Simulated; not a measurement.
**A ladder of settings on (5,5) carbon nanotube bundle (120 atoms)**

One fixed geometry of (5,5) carbon nanotube bundle (120 atoms) is solved on a ladder of settings. A setting counts as converged where the r.m.s. difference of forces stays under 1 % of the r.m.s. force.

Calculated with an electronic-structure code; Kohn-Sham DFT, PBE+D3(BJ), PAW (set soft_2), plane waves.

**1. Starting point**

The cell holds 120 atoms: 120 C. Cell: a = 10.081 Å, b = 10.081 Å, c = 14.581 Å, α = 90.0°, β = 90.0°, γ = 120.0°. It derives from C (graphene). Graphene sheet (a = 2.46 Å) rolled into a (5,5) tube of diameter 6.78 Å, 6 periods, hexagonal bundle with 3.3 Å between walls; minimised with a classical potential (one cell length free).

**2. Plane-wave single point**

The first run fixes the reference, at a cutoff of 420 eV.

Input file input.yaml:

```yaml
crystal:
  lattice:
    - [10.08135, 0.0, 0.0]
    - [-5.04067, 8.7307, 0.0]
    - [0.0, 0.0, 14.58077]
  atoms:
    - { symbol: C, position: [0.37024, 0.08051, 0.08948] }
    - { symbol: C, position: [0.38666, 0.15742, 0.00615] }
    - { symbol: C, position: [0.36773, 0.28642, 0.00615] }
    - { symbol: C, position: [0.33426, 0.33344, 0.08948] }
    - { symbol: C, position: [0.22693, 0.3837, 0.08948] }
    - { symbol: C, position: [0.15677, 0.3837, 0.17281] }
    - { symbol: C, position: [0.99918, 0.33344, 0.00615] }
    - { symbol: C, position: [0.91869, 0.28642, 0.08948] }
    - { symbol: C, position: [0.77076, 0.15742, 0.08948] }
    - { symbol: C, position: [0.71027, 0.08051, 0.17281] }
    - { symbol: C, position: [0.62976, 0.91949, 0.00615] }
    - { symbol: C, position: [0.61334, 0.84258, 0.08948] }
    - { symbol: C, position: [0.63227, 0.71358, 0.08948] }
    - { symbol: C, position: [0.66574, 0.66656, 0.17281] }
    - { symbol: C, position: [0.77307, 0.6163, 0.17281] }
    - { symbol: C, position: [0.84323, 0.6163, 0.08948] }
    - { symbol: C, position: [0.00082, 0.66656, 0.08948] }
    - { symbol: C, position: [0.08131, 0.71358, 0.17281] }
    - { symbol: C, position: [0.22924, 0.84258, 0.17281] }
    - { symbol: C, position: [0.28973, 0.91949, 0.08948] }
    - { symbol: C, position: [0.37024, 0.08051, 0.25615] }
    - { symbol: C, position: [0.38666, 0.15742, 0.17281] }
    - { symbol: C, position: [0.36773, 0.28642, 0.17281] }
    - { symbol: C, position: [0.33426, 0.33344, 0.25615] }
    - { symbol: C, position: [0.22693, 0.3837, 0.25615] }
    - { symbol: C, position: [0.15677, 0.3837, 0.33948] }
    - { symbol: C, position: [0.99918, 0.33344, 0.17281] }
    - { symbol: C, position: [0.91869, 0.28642, 0.25615] }
    - { symbol: C, position: [0.77076, 0.15742, 0.25615] }
    - { symbol: C, position: [0.71027, 0.08051, 0.33948] }
    - { symbol: C, position: [0.62976, 0.91949, 0.17281] }
    - { symbol: C, position: [0.61334, 0.84258, 0.25615] }
    - { symbol: C, position: [0.63227, 0.71358, 0.25615] }
    - { symbol: C, position: [0.66574, 0.66656, 0.33948] }
    - { symbol: C, position: [0.77307, 0.6163, 0.33948] }
    - { symbol: C, position: [0.84323, 0.6163, 0.25615] }
    - { symbol: C, position: [0.00082, 0.66656, 0.25615] }
    - { symbol: C, position: [0.08131, 0.71358, 0.33948] }
    - { symbol: C, position: [0.22924, 0.84258, 0.33948] }
    - { symbol: C, position: [0.28973, 0.91949, 0.25615] }
    - { symbol: C, position: [0.37024, 0.08051, 0.42281] }
    - { symbol: C, position: [0.38666, 0.15742, 0.33948] }
    - { symbol: C, position: [0.36773, 0.28642, 0.33948] }
    - { symbol: C, position: [0.33426, 0.33344, 0.42281] }
    - { symbol: C, position: [0.22693, 0.3837, 0.42281] }
    - { symbol: C, position: [0.15677, 0.3837, 0.50615] }
    - { symbol: C, position: [0.99918, 0.33344, 0.33948] }
    - { symbol: C, position: [0.91869, 0.28642, 0.42281] }
    - { symbol: C, position: [0.77076, 0.15742, 0.42281] }
    - { symbol: C, position: [0.71027, 0.08051, 0.50615] }
    - { symbol: C, position: [0.62976, 0.91949, 0.33948] }
    - { symbol: C, position: [0.61334, 0.84258, 0.42281] }
    - { symbol: C, position: [0.63227, 0.71358, 0.42281] }
    - { symbol: C, position: [0.66574, 0.66656, 0.50615] }
    - { symbol: C, position: [0.77307, 0.6163, 0.50615] }
    - { symbol: C, position: [0.84323, 0.6163, 0.42281] }
    - { symbol: C, position: [0.00082, 0.66656, 0.42281] }
    - { symbol: C, position: [0.08131, 0.71358, 0.50615] }
    - { symbol: C, position: [0.22924, 0.84258, 0.50615] }
    - { symbol: C, position: [0.28973, 0.91949, 0.42281] }
    - { symbol: C, position: [0.37024, 0.08051, 0.58948] }
    - { symbol: C, position: [0.38666, 0.15742, 0.50615] }
    - { symbol: C, position: [0.36773, 0.28642, 0.50615] }
    - { symbol: C, position: [0.33426, 0.33344, 0.58948] }
    - { symbol: C, position: [0.22693, 0.3837, 0.58948] }
    - { symbol: C, position: [0.15677, 0.3837, 0.67281] }
    - { symbol: C, position: [0.99918, 0.33344, 0.50615] }
    - { symbol: C, position: [0.91869, 0.28642, 0.58948] }
    - { symbol: C, position: [0.77076, 0.15742, 0.58948] }
    - { symbol: C, position: [0.71027, 0.08051, 0.67281] }
    - { symbol: C, position: [0.62976, 0.91949, 0.50615] }
    - { symbol: C, position: [0.61334, 0.84258, 0.58948] }
    - { symbol: C, position: [0.63227, 0.71358, 0.58948] }
    - { symbol: C, position: [0.66574, 0.66656, 0.67281] }
    - { symbol: C, position: [0.77307, 0.6163, 0.67281] }
    - { symbol: C, position: [0.84323, 0.6163, 0.58948] }
    - { symbol: C, position: [0.00082, 0.66656, 0.58948] }
    - { symbol: C, position: [0.08131, 0.71358, 0.67281] }
    [... 36 atom lines left out ...]
    - { symbol: C, position: [0.77307, 0.6163, 0.00615] }
    - { symbol: C, position: [0.84323, 0.6163, 0.92281] }
    - { symbol: C, position: [0.00082, 0.66656, 0.92281] }
    - { symbol: C, position: [0.08131, 0.71358, 0.00615] }
    - { symbol: C, position: [0.22924, 0.84258, 0.00615] }
    - { symbol: C, position: [0.28973, 0.91949, 0.92281] }
kpoints:
  mp_grid: { grid: [2, 2, 1] }
hamiltonian:
  xc: pbe
  dispersion: d3bj
scf:
  occupations: { method: gaussian, width: 0.05 }
output:
  forces: true
  stress: true
  populations: true
  dos:
    method: { smearing: { sigma: 0.15 } }
    de: 0.1
    projected: { site_lists: { C: [C] } }
  eigenvalues: true
  write_density: true
  write_potential: true
  volumetric_format: npy
```

On the command line:

```
dft run input.yaml --threads 4 --pin off --max-ram 8192MiB --backend cpu --events-out ev --progress --plain --runs-dir out
```

Numbers of over 12 decimals in the logs are rounded to 6 here.

Output:

```text
Warning: the atoms were moved onto the symmetric positions of the space group found under crystal.symmetry.tolerance 1.0e-5 (fractional; no operation is sought that the atoms, as they stand in a round, miss by more than twice it, and no atom is moved by as much as it), and the run uses the moved positions. [...]
Engine: dft, aarch64-unknown-linux-gnu
Pseudopotentials: kind: paw
Pseudopotential: C, paw, valence charge 4, recommended cutoff 420 eV (normal), C.paw
[... 5 lines on functional and potentials left out ...]
Crystal: 120 atoms, lattice volume = 1283.359 Å³
Basis set: ecut = 420 eV, 25093 PW (Γ), exchange–correlation on 144×144×200 points (8 copies of the dense FFT grid, shifted against one another)
Bands: 360, of which v1, the nominal top of the filled ones, is band 240 counted from 1 (239 counted from 0)
Symmetry: 48 space group operations
Space group: Cmcm (ITA 63), of the structure as read, at distance tolerance 1.1e-4 Å
k-points: 3 of 4
[... 3 lines on functional and potentials left out ...]
Initial density: superposition of atomic densities (neutral atoms: chi_scale 0, normalization atom), corrected by the library's trained network
Initial wavefunctions: pseudopotential atomic-orbital guess
Functional: x = pbe(κ = 0.804, μ = 0.219515), c = pbe(β = 0.066725)
SCF iter   1: F=—  HF=-30104.226180 eV  |F-HF|=—  |Δ(HF+E_count)|=         —  Δρ=4.81e-3  dr2=2.23e-1  ethr=1.77e-3  ⟨swp⟩=7.3  Hψ=5031  notcnv=0  defer=235
preconditioner: auto → LDOS  [insulator: Δε(μ)=0.091 eV  Ē_g=15.287 eV  σ=0.050 eV  W_gap=0.80  n_scr=286 (ndim 8)  ℏωp=22.7 eV  f_vac=0.207  D(μ)=9.79/eV (n_scr^D=34)  ε∞_Penn≈3.2  β→1.0]
SCF iter   2: F=—  HF=-30104.380683 eV  |F-HF|=—  |Δ(HF+E_count)|=   1.55e-1  Δρ=2.07e-3  dr2=1.64e-1  ethr=4.64e-5  ⟨swp⟩=2.0  Hψ=1897  notcnv=0  defer=333
SCF iter   3: F=—  HF=-30104.337313 eV  |F-HF|=—  |Δ(HF+E_count)|=   4.34e-2  Δρ=6.45e-4  dr2=1.39e-2  ethr=3.43e-5  ⟨swp⟩=2.0  Hψ=1317  notcnv=0  defer=333
SCF iter   4: F=—  HF=-30104.334298 eV  |F-HF|=—  |Δ(HF+E_count)|=   3.01e-3  Δρ=1.60e-4  dr2=4.64e-4  ethr=2.90e-6  ⟨swp⟩=2.0  Hψ=1332  notcnv=0  defer=333
SCF iter   5: F=—  HF=-30104.334194 eV  |F-HF|=—  |Δ(HF+E_count)|=   1.04e-4  Δρ=3.11e-5  dr2=1.22e-5  ethr=9.67e-8  ⟨swp⟩=2.0  Hψ=1403  notcnv=0  defer=333
SCF iter   6: F=—  HF=-30104.332747 eV  |F-HF|=—  |Δ(HF+E_count)|=   1.45e-3  Δρ=5.26e-6  dr2=2.31e-7  ethr=2.55e-9  ⟨swp⟩=2.0  Hψ=1469  notcnv=0  defer=333
SCF iter   7: F=-30104.332747 eV  HF=-30104.332747 eV  |F-HF|=1.74e-9  |Δ(HF+E_count)|=   3.84e-7  Δρ=1.06e-6  dr2=1.42e-8  ethr=2.08e-11  ⟨swp⟩=27.3  Hψ=11950  notcnv=0
SCF 1 converged in 7 iterations: F = -30104.332747 eV  dr2 = 1.42e-8
  greatest PAW one-centre occupation: 0.681 electrons in one spin orbital (limit 2), on the C atom at site 113 (counted from 0), in its partial waves of l = 0
WARN: The input density's exchange-correlation potential varies sharply where the density is thin. Do not read a vacuum level from v_tot or v_xc, or from such a field of the output density. On a cell that repeats whose density bears no net charge and no dipole along the vacuum's axis use v_es (v_loc + v_h of the components); [...]
SCF converged after 7 iterations
Free energy (F): -30104.332747 eV
Harris-Foulkes:  -30104.332747 eV  (|F-HF|=1.74e-9)
Internal energy: -30104.321224 eV  (E = F + TS)
E sigma→0 (E₀):  -30104.326986 eV
Entropy (-TS):   -0.011523 eV (-0.096 meV/atom)
Fermi energy:    5.163528 eV
--- Per-component energies (eV) ---
  E_band       = -2017.656231
  E_kinetic    = 11055.763750
  E_local      = -28808.828209  (includes V_loc(G=0)·N_el)
  E_nonlocal   = 3312.776337
  E_hartree    = 10215.392402
  E_xc         = -5794.045200
  E_vxc        = -7175.498508  (∫ρ·V_xc dr)
  E_paw        = -11934.634292  (= ΣΔE_a)
  E_vpaw       = -832.658666  (= ΣTr[D̂ρ^β])
  E_aug_tail   = 0.001044  (compensation charges beyond the density's cutoff)
  E_ewald      = -8135.883466
  E_disp       = -14.863590  (pairwise vdW)
  E_smearing   = -0.011523  (= −TS)
  E_closure    = 0.000000  (closes the sum)
  Σ components = -30104.332747   (vs F -30104.332747, Δ=0.00e0)
--- Forces (eV/Å), atoms counted from 1 ---
  atom   1  C      0.39526058    -0.25408329     0.00000000
  atom   2  C      0.12272773     0.40420426     0.00000000
  atom   3  C      0.49285919     0.00404002     0.00000000
  atom   4  C     -0.13435300     0.48570256     0.00000000
  atom   5  C      0.36814929     0.26376123     0.00000000
  atom   6  C     -0.36814914     0.26376144     0.00000000
  atom   7  C      0.13435328     0.48570248     0.00000000
  atom   8  C     -0.49285919     0.00404031    -0.00000000
  atom   9  C     -0.12272750     0.40420433     0.00000000
  atom  10  C     -0.39526073    -0.25408306     0.00000000
  atom  11  C     -0.39526058     0.25408329     0.00000000
  atom  12  C     -0.12272773    -0.40420426     0.00000000
  atom  13  C     -0.49285919    -0.00404002    -0.00000000
  atom  14  C      0.13435300    -0.48570256     0.00000000
[...]
atom 119  C      0.12272750    -0.40420433     0.00000000
  atom 120  C      0.39526073     0.25408306    -0.00000000
  max |Σ_I F_I| component: 2.16e-15 eV/Å
--- Stress (GPa, compression-positive) ---
        7.358922       0.000000       0.000000
        0.000000       7.459334       0.000000
        0.000000      -0.000000      18.514822
  P = ⅓ Tr σ = 11.1110 GPa (111.110 kbar)
--- Band table (eV) ---
  k-point 0: bands = ["-14.9982", "-14.6693", "-14.6603", "-14.4902", [... 344 levels ...], "13.9711", "13.9911", "13.9911", "14.3255", "14.3255", "14.3435", "14.3435", "14.3588", "14.3588", "14.5124", "14.5124", "14.5376"]
  k-point 1: bands = ["-14.9597", "-14.7264", "-14.6783", "-14.4528", [... 344 levels ...], "13.9495", "14.0755", "14.0755", "14.1810", "14.1810", "14.2946", "14.2946", "14.3322", "14.3322", "14.3380", "14.3977", "14.3977"]
  k-point 2: bands = ["-14.9583", "-14.7224", "-14.6848", "-14.4514", [... 344 levels ...], "14.0476", "14.1424", "14.1424", "14.2150", "14.2150", "14.2887", "14.2887", "14.3813", "14.4912", "14.4912", "14.5785", "14.5785"]
--- Löwdin populations: 120 sites ---
  site symbol       q [e]
     0      C      3.9609
     1      C      3.9593
     2      C      3.9608
[...]
119      C      3.9609
  spilling = 0.009961 (of n_electrons = 480.000000)
```

Run time: 60 s. Hardware: 4 threads of Arm Neoverse V2, shared host; peak memory 6.3 GiB.

In the SCF lines HF is the Harris–Foulkes energy and dr2 the Hartree energy of the density residual, in eV; the loop may stop once dr2 is under the threshold and the program's other checks hold. Hψ counts applications of the Hamiltonian.

The program notes that positions were snapped to a detected symmetry and the exchange-correlation potential is rough where the density is thin.

Read from the output:

```yaml
free_energy: -30104.3327 eV
free_energy_per_atom: -250.8694 eV/atom
scf_cycles: 7
pressure: 11.11 GPa
r_m_s_force_component: 0.271 eV/Å
longest_force: 0.5039 eV/Å
fermi_energy: 5.164 eV
levels_partly_filled_by_over_2_per_cent: 4
spilling_of_the_projection: 0.009961
```

The r.m.s. force component of 0.27 eV/Å and the pressure of 11 GPa set the scale for the differences below.

**3. K-mesh 3×3×2**

Large cells are often run on few k-points; this run checks whether the reference had enough.

input.yaml, the sections that differ from step 2:

```yaml
kpoints:
  mp_grid: { grid: [3, 3, 2] }
output:
  forces: true
  stress: true
  populations: true
  dos:
    method: { smearing: { sigma: 0.08 } }
    de: 0.1
    projected: { site_lists: { C: [C] } }
  eigenvalues: true
# crystal, hamiltonian, scf: as in step 2
```

Output:

```text
[...]
Crystal: 120 atoms, lattice volume = 1283.359 Å³
Basis set: ecut = 420 eV, 25093 PW (Γ), exchange–correlation on 144×144×200 points (8 copies of the dense FFT grid, shifted against one another)
Bands: 360, of which v1, the nominal top of the filled ones, is band 240 counted from 1 (239 counted from 0)
Symmetry: 48 space group operations
[...]
k-points: 8 of 18
[...]
SCF iter   1: F=—  HF=-30104.934170 eV  |F-HF|=—  |Δ(HF+E_count)|=         —  Δρ=4.83e-3  dr2=2.28e-1  ethr=1.77e-3  ⟨swp⟩=7.9  Hψ=13997  notcnv=0  defer=586
[...]
SCF iter   8: F=—  HF=-30105.038583 eV  |F-HF|=—  |Δ(HF+E_count)|=   3.97e-7  Δρ=3.21e-6  dr2=1.54e-7  ethr=1.98e-10  ⟨swp⟩=2.0  Hψ=3891  notcnv=0  defer=757
SCF iter   9: F=-30105.038583 eV  HF=-30105.038583 eV  |F-HF|=3.36e-9  |Δ(HF+E_count)|=   1.04e-8  Δρ=6.09e-7  dr2=3.97e-9  ethr=2.08e-11  ⟨swp⟩=22.8  Hψ=22310  notcnv=0
SCF 1 converged in 9 iterations: F = -30105.038583 eV  dr2 = 3.97e-9
[...]
SCF converged after 9 iterations
Free energy (F): -30105.038583 eV
[...]
Internal energy: -30105.038215 eV  (E = F + TS)
E sigma→0 (E₀):  -30105.038399 eV
Entropy (-TS):   -0.000368 eV (-0.003 meV/atom)
Fermi energy:    5.167608 eV
[...]
Σ components = -30105.038583   (vs F -30105.038583, Δ=0.00e0)
--- Forces (eV/Å), atoms counted from 1 ---
  atom   1  C      0.38297932    -0.07666942     0.00000000
  atom   2  C      0.21617389     0.25555388    -0.00000000
  atom   3  C      0.37433041     0.13317781     0.00000000
  atom   4  C      0.02616547     0.41635331    -0.00000000
[...]
atom 120  C      0.38297937     0.07666920    -0.00000000
  max |Σ_I F_I| component: 3.18e-15 eV/Å
--- Stress (GPa, compression-positive) ---
        7.962413       0.000000       0.000000
        0.000000       8.076776       0.000000
        0.000000       0.000000      17.139534
  P = ⅓ Tr σ = 11.0596 GPa (110.596 kbar)
--- Band table (eV; the first three rows and the last of 8) ---
[...]
--- Löwdin populations: 120 sites ---
  site symbol       q [e]
     0      C      3.9609
     1      C      3.9593
     2      C      3.9607
[...]
119      C      3.9609
  spilling = 0.009953 (of n_electrons = 480.000000)
```

Wall time 2.6 min (4 threads); peak memory 6.2 GiB; 10 min of CPU time.

The program notes that it cut back its work space to fit the memory limit.

Forces differ from the reference by 101 meV/Å r.m.s., 37 % of their size, far over a tolerance of 1 %; the energy by -5.9 meV/atom and the pressure by -0.051 GPa. It took 2.6 min and 9 cycles; the reference's time can't be set against it, since the two runs asked for unlike analyses. This is the tighter run, so the reference isn't converged in this setting (nor is this run shown to be).

**4. Cutoff 500 eV**

A higher cutoff tests whether the basis of the reference is converged. It goes from 420 to 500 eV.

input.yaml: that of step 3 with these lines changed.

```diff
@@ -8,3 +8,3 @@
 kpoints:
-  mp_grid: { grid: [3, 3, 2] }
+  mp_grid: { grid: [2, 2, 1] }
 hamiltonian:
@@ -23 +23,3 @@
   eigenvalues: true
+basis:
+  ecutwfc: "500 eV"
```

Output:

```text
[...]
Crystal: 120 atoms, lattice volume = 1283.359 Å³
Basis set: ecut = 500 eV, 32669 PW (Γ), exchange–correlation on 150×150×216 points (8 copies of the dense FFT grid, shifted against one another)
Bands: 360, of which v1, the nominal top of the filled ones, is band 240 counted from 1 (239 counted from 0)
Symmetry: 48 space group operations
[...]
k-points: 3 of 4
[...]
SCF iter   1: F=—  HF=-30104.544309 eV  |F-HF|=—  |Δ(HF+E_count)|=         —  Δρ=4.83e-3  dr2=2.23e-1  ethr=1.77e-3  ⟨swp⟩=7.3  Hψ=5023  notcnv=0  defer=235
[...]
SCF iter   6: F=—  HF=-30104.652551 eV  |F-HF|=—  |Δ(HF+E_count)|=   1.69e-3  Δρ=5.19e-6  dr2=2.32e-7  ethr=2.58e-9  ⟨swp⟩=2.0  Hψ=1469  notcnv=0  defer=333
SCF iter   7: F=-30104.652551 eV  HF=-30104.652551 eV  |F-HF|=2.35e-9  |Δ(HF+E_count)|=   3.15e-7  Δρ=1.13e-6  dr2=1.56e-8  ethr=2.08e-11  ⟨swp⟩=23.0  Hψ=8762  notcnv=0
SCF 1 converged in 7 iterations: F = -30104.652551 eV  dr2 = 1.56e-8
[...]
SCF converged after 7 iterations
Free energy (F): -30104.652551 eV
[...]
Internal energy: -30104.641027 eV  (E = F + TS)
E sigma→0 (E₀):  -30104.646789 eV
Entropy (-TS):   -0.011524 eV (-0.096 meV/atom)
Fermi energy:    5.163284 eV
[...]
Σ components = -30104.652551   (vs F -30104.652551, Δ=0.00e0)
--- Forces (eV/Å), atoms counted from 1 ---
  atom   1  C      0.39561426    -0.25385128    -0.00000000
  atom   2  C      0.12306497     0.40419336     0.00000000
  atom   3  C      0.49282525     0.00424490     0.00000000
  atom   4  C     -0.13416242     0.48567430    -0.00000000
[...]
atom 120  C      0.39561440     0.25385106     0.00000000
  max |Σ_I F_I| component: 2.55e-15 eV/Å
--- Stress (GPa, compression-positive) ---
        7.366962       0.000000       0.000000
        0.000000       7.465190      -0.000000
       -0.000000      -0.000000      18.532987
  P = ⅓ Tr σ = 11.1217 GPa (111.217 kbar)
--- Band table (eV) ---
[...]
--- Löwdin populations: 120 sites ---
  site symbol       q [e]
     0      C      3.9609
     1      C      3.9593
     2      C      3.9609
[...]
119      C      3.9609
  spilling = 0.009952 (of n_electrons = 480.000000)
```

It took 73 s on 4 threads; peak memory 5.8 GiB; 4.6 min of CPU time.

Forces differ from the reference by 0.17 meV/Å r.m.s., 0.064 % of their size, well within a tolerance of 1 %; the energy by -2.7 meV/atom.

[end of part 1 of 2]

[Logs are printed without paths, hosts, clocks, repeated set-up lines and the standing remarks that a program may print on its own settings, such as how far it seeks lower states.]

[Hosts, paths, dates, database ids (printed as entryN), source tags and the programs' standing remarks are cut or masked in the printed files.]
